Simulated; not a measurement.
# Ta(110) / 5.0 Å vacuum / Ta(110): how fine must the k-mesh be?, part 2 of 2

Aim: the cost and the error of coarse meshes across the current in Ta(110) / 5.0 Å vacuum / Ta(110).

unnamed code; plane-wave DFT, PBE, PAW files; density and current solved under bias between two reservoirs (Landauer), atoms on ideal sites.

So far. Step 4 (Transmission mesh of span 50 Å): The biased cycles converged, and the potential of a lead differs from one period to the next by at most 66 meV, more than the few hundredths of an eV wanted.

**5. Transmission mesh of span 90 Å**

This rung takes 11×11 points for the density and 34×34 for the transmission; the ladder names a rung by the width, 90 Å, that the transmission's count times the spacing of lattice rows has to reach.

File input.yaml:

```yaml
crystal:
  lattice:
    - [1.65128, -2.3352625713, 0.0]
    - [1.65128, 2.3352625713, 0.0]
    - [0.0, 0.0, 65.7052514255]
  atoms:
    - { symbol: Ta, position: [0.0, 0.0, 0.1065363856] }
    - { symbol: Ta, position: [0.5, 0.5, 0.1420778761] }
    - { symbol: Ta, position: [0.0, 0.0, 0.1776193666] }
    - { symbol: Ta, position: [0.5, 0.5, 0.2131608572] }
    - { symbol: Ta, position: [0.0, 0.0, 0.2487023477] }
    - { symbol: Ta, position: [0.5, 0.5, 0.2842438382] }
    - { symbol: Ta, position: [0.0, 0.0, 0.3197853287] }
    - { symbol: Ta, position: [0.5, 0.5, 0.3553268193] }
    - { symbol: Ta, position: [0.0, 0.0, 0.3908683098] }
    - { symbol: Ta, position: [0.5, 0.5, 0.4264098003] }
    - { symbol: Ta, position: [0.0, 0.0, 0.4619512909] }
    - { symbol: Ta, position: [0.0, 0.0, 0.5380487091] }
    - { symbol: Ta, position: [0.5, 0.5, 0.5735901997] }
    - { symbol: Ta, position: [0.0, 0.0, 0.6091316902] }
    - { symbol: Ta, position: [0.5, 0.5, 0.6446731807] }
    - { symbol: Ta, position: [0.0, 0.0, 0.6802146713] }
    - { symbol: Ta, position: [0.5, 0.5, 0.7157561618] }
    - { symbol: Ta, position: [0.0, 0.0, 0.7512976523] }
    - { symbol: Ta, position: [0.5, 0.5, 0.7868391428] }
    - { symbol: Ta, position: [0.0, 0.0, 0.8223806334] }
    - { symbol: Ta, position: [0.5, 0.5, 0.8579221239] }
    - { symbol: Ta, position: [0.0, 0.0, 0.8934636144] }
kpoints:
  mp_grid: { grid: [11, 11, 1] }
hamiltonian:
  xc: pbe
scf:
  occupations: { method: fermi_dirac, width: 0.1 }
  max_iter: 80
output:
  current_voltage:
    leads: [[4, 6], [15, 17]]
    bias: [0.5]
    kmesh: [34, 34]
    de: 0.036
    electrode_ends: [10, 11]
  write_potential: true
  write_density: true
  volumetric_format: npy
```

Command:

```
$ dft run input.yaml --threads 4 --pin off --max-ram 15360MiB --backend cpu --events-out ev --progress --plain --runs-dir out
```

Numbers of over 12 decimals in the logs are rounded to 6 here.

The log of the run:

```text
[...]
Crystal: 22 atoms, lattice volume = 506.742 Å³
Basis set: ecut = 420 eV, 9953 PW (Γ)
Bands: 172, of which v1, the nominal top of the filled ones, is band 143 counted from 1 (142 counted from 0)
Symmetry: 8 space group operations
[...]
k-points: 36 of 121
[...]
SCF iter   1: F=—  HF=-218506.225603 eV  |F-HF|=—  |Δ(HF+E_count)|=         —  Δρ=1.53e-2  dr2=1.39e2  ethr=1.77e-3  ⟨swp⟩=8.0  Hψ=27997  notcnv=0  defer=52
[...]
SCF iter   8: F=-218505.483910 eV  HF=-218505.483910 eV  |F-HF|=7.36e-9  |Δ(HF+E_count)|=   5.11e-8  Δρ=1.68e-6  dr2=2.61e-8  ethr=3.50e-11  ⟨swp⟩=15.6  Hψ=22579  notcnv=0
SCF 1 converged in 8 iterations: F = -218505.483910 eV  dr2 = 2.61e-8
[...]
bias +0 V, iteration  1: dr2 1.73e-1 eV, mean Fermi level 13.6891 eV
bias +0 V, iteration  2: dr2 4.36e-4 eV, mean Fermi level 13.6891 eV
bias +0 V, iteration  3: dr2 2.22e-4 eV, mean Fermi level 13.6895 eV
bias +0 V, iteration  4: dr2 6.86e-6 eV, mean Fermi level 13.6896 eV
bias +0 V, iteration  5: dr2 3.99e-7 eV, mean Fermi level 13.6898 eV
bias +0 V, iteration  6: dr2 4.30e-8 eV, mean Fermi level 13.6898 eV
bias +0.5 V, iteration  1: dr2 8.75e2 eV, mean Fermi level 13.7121 eV
bias +0.5 V, iteration  2: dr2 7.40e1 eV, mean Fermi level 13.6898 eV
bias +0.5 V, iteration  3: dr2 8.18e-1 eV, mean Fermi level 13.6877 eV
bias +0.5 V, iteration  4: dr2 4.42e-3 eV, mean Fermi level 13.6867 eV
bias +0.5 V, iteration  5: dr2 1.95e-4 eV, mean Fermi level 13.6867 eV
bias +0.5 V, iteration  6: dr2 6.47e-5 eV, mean Fermi level 13.6866 eV
bias +0.5 V, iteration  7: dr2 2.65e-6 eV, mean Fermi level 13.6866 eV
bias +0.5 V, iteration  8: dr2 3.49e-7 eV, mean Fermi level 13.6866 eV
bias +0.5 V, iteration  9: dr2 2.99e-8 eV, mean Fermi level 13.6865 eV
transmission: 1259 of 12587 steps passed
transmission: 2518 of 12587 steps passed
[...]
transmission: 12587 of 12587 steps passed
[...]
SCF converged after 8 iterations
Free energy (F): -218505.483910 eV
[...]
Internal energy: -218504.536701 eV  (E = F + TS)
E sigma→0 (E₀):  -218505.010306 eV
Entropy (-TS):   -0.947209 eV (-43.055 meV/atom)
Fermi energy:    13.684373 eV
[...]
--- Band table (eV; the first three rows and the last of 36) ---
  k-point 0: bands = [... 139 lower, 14.0465, 14.1721, 14.1735, 14.1863, 14.1864, 14.2303, 14.3169, 14.3213, ... 25 higher]
  k-point 1: bands = [... 139 lower, 13.8821, 13.9210, 14.0276, 14.0280, 14.0735, 14.0736, 14.1553, 14.2102, ... 25 higher]
  k-point 2: bands = [... 139 lower, 13.5185, 13.5718, 13.5848, 13.6316, 13.6883, 13.6890, 13.7730, 13.7785, ... 25 higher]
  k-point 35: bands = [... 139 lower, 14.6048, 14.8528, 14.8583, 15.2007, 15.3571, 15.3574, 15.4328, 15.5501, ... 25 higher]
--- Current–voltage curve ---
[...]
electrodes : end at 30.35 and 35.35 Å
  density    : 275 bands, filled at a thermal energy of 1.000e-1 eV; current at 300 K
[...]
At 0 V the conductance is 2.3466e-5 S, 3.0427e14 S/m².
```

Wall time 17 min (4 threads of Intel Xeon 6975P-C (Granite Rapids), shared host); peak memory 6.5 GiB; 52 min of CPU time.

This step gave:

- free energy: -218505.4839 eV
- energy at zero smearing: -218505.0103 eV
- Fermi energy: 13.68 eV
- conductance at 0 V: 3.04e14 S/m²
- conductance at 0 V per cell: 0.3029 G₀
- current at 0.5 V: 7.48e-6 A
- voltage drop at 0.5 V: 0.4422 V
- I/V at the lowest positive bias, per cell: 0.1932 G₀

Cell area 7.712 Å². The current through one cell, I by bias:

```tsv
bias (V)	current through one cell, I (μA)
0.000	0
0.500	7.48
```

Curves for up to five of the biases; the window between the two Fermi levels is ±V/2. Transmission per spin, zone mean against energy, zero at the mean Fermi level; read off at these points:

```tsv
energy (eV)	0 V	0.5 V
-0.540	-	0.208
-0.504	-	0.209
-0.468	-	0.214
-0.432	-	0.219
-0.396	-	0.212
-0.360	-	0.199
-0.324	-	0.195
-0.288	0.333	0.193
-0.252	0.330	0.196
-0.216	0.329	0.188
-0.180	0.332	0.200
-0.144	0.326	0.208
-0.108	0.316	0.210
-0.072	0.304	0.215
-0.036	0.310	0.208
0.000	0.308	0.196
0.036	0.294	0.198
0.072	0.289	0.196
0.108	0.277	0.188
0.144	0.286	0.186
0.180	0.276	0.174
0.216	0.268	0.170
0.252	0.269	0.145
0.288	0.262	0.139
0.324	-	0.129
0.360	-	0.123
0.396	-	0.115
0.432	-	0.111
0.468	-	0.105
0.504	-	0.102
0.540	-	0.0952
```

Table of open channels of the leads at 0 V, zone mean by energy, zero at the Fermi level:

```tsv
energy (eV)	channels left	channels right
-0.288	2.06	2.06
-0.252	2.05	2.05
-0.216	2.00	2.00
-0.180	1.92	1.92
-0.144	1.90	1.90
-0.108	1.84	1.84
-0.072	1.81	1.81
-0.036	1.76	1.76
0.000	1.73	1.73
0.036	1.67	1.67
0.072	1.60	1.60
0.108	1.53	1.53
0.144	1.52	1.52
0.180	1.50	1.50
0.216	1.44	1.44
0.252	1.39	1.39
0.288	1.35	1.35
```

Table of Hartree potential energy less that at 0 V, planar mean, 0.5 V by z:

```tsv
z (Å)	Hartree potential energy less that at 0 V, planar mean, 0.5 V (eV)
0	-0.00406
2	0.0990
4	0.199
6	0.250
8	0.246
10	0.246
12	0.246
14	0.245
16	0.239
18	0.229
20	0.213
22	0.208
24	0.215
26	0.217
28	0.219
30	0.208
32	0.104
34	-0.0785
36	-0.154
38	-0.226
40	-0.215
42	-0.226
44	-0.222
46	-0.226
48	-0.236
50	-0.245
52	-0.252
54	-0.253
56	-0.253
58	-0.253
60	-0.256
62	-0.193
64	-0.0918
```

The conductance at 0 V is 3.0e14 S/m², 4.0 % over the 2.9e14 S/m² of the last finished run.

**6. The ladder**

This step: plane-wave DFT, PBE, PAW files; density and current solved under bias between two reservoirs (Landauer), atoms on ideal sites; current against the mesh across the current.

Current at 0.5 V against span of the transmission's mesh:

```tsv
span of the transmission's mesh (Å)	current at 0.5 V (μA)
12.0	9.35
25.0	6.69
50.0	7.87
90.0	7.48
```

Conductance at 0 V against span of the transmission's mesh:

```tsv
span of the transmission's mesh (Å)	conductance at 0 V (S/m²)
12.0	5.0e14
25.0	2.5e14
50.0	2.9e14
90.0	3.0e14
```

**7. Outcome**

| Item | Value |
| --- | --- |
| current at 0.5 V, least span asked of the mesh across the current 50 Å | 7.870 µA |
| current at 0.5 V, least span asked of the mesh across the current 90 Å | 7.484 µA |

**Reading.** Over the ladder the current at 0.5 V spans 40 %. Against the dearest finished run (17 min), the cheapest (100 s) is 25 % off in the current and the next-dearest (6.5 min) 5.2 %. The dearest run is a reference, not a converged limit. Both meshes change along the ladder, but the two middle rungs share the density's mesh: between them the current moves by 18 %, the effect of the transmission's mesh alone. On every other k-point the current of the dearest run differs by up to 2.3 % (at 0.5 V), a sign, though no proof, that the mesh serves. The drop across the junction at 0.5 V runs from 0.424 to 0.466 V, and the leads' misfit from 52 to 122 meV. Spin-orbit coupling is left out, which matters for Ta.

[Logs are printed without paths, hosts, clocks, repeated set-up lines and the standing remarks that a program may print on its own settings, such as how far it seeks lower states.]

[Hosts, paths, dates, database ids (printed as entryN), source tags and the programs' standing remarks are cut or masked in the printed files.]
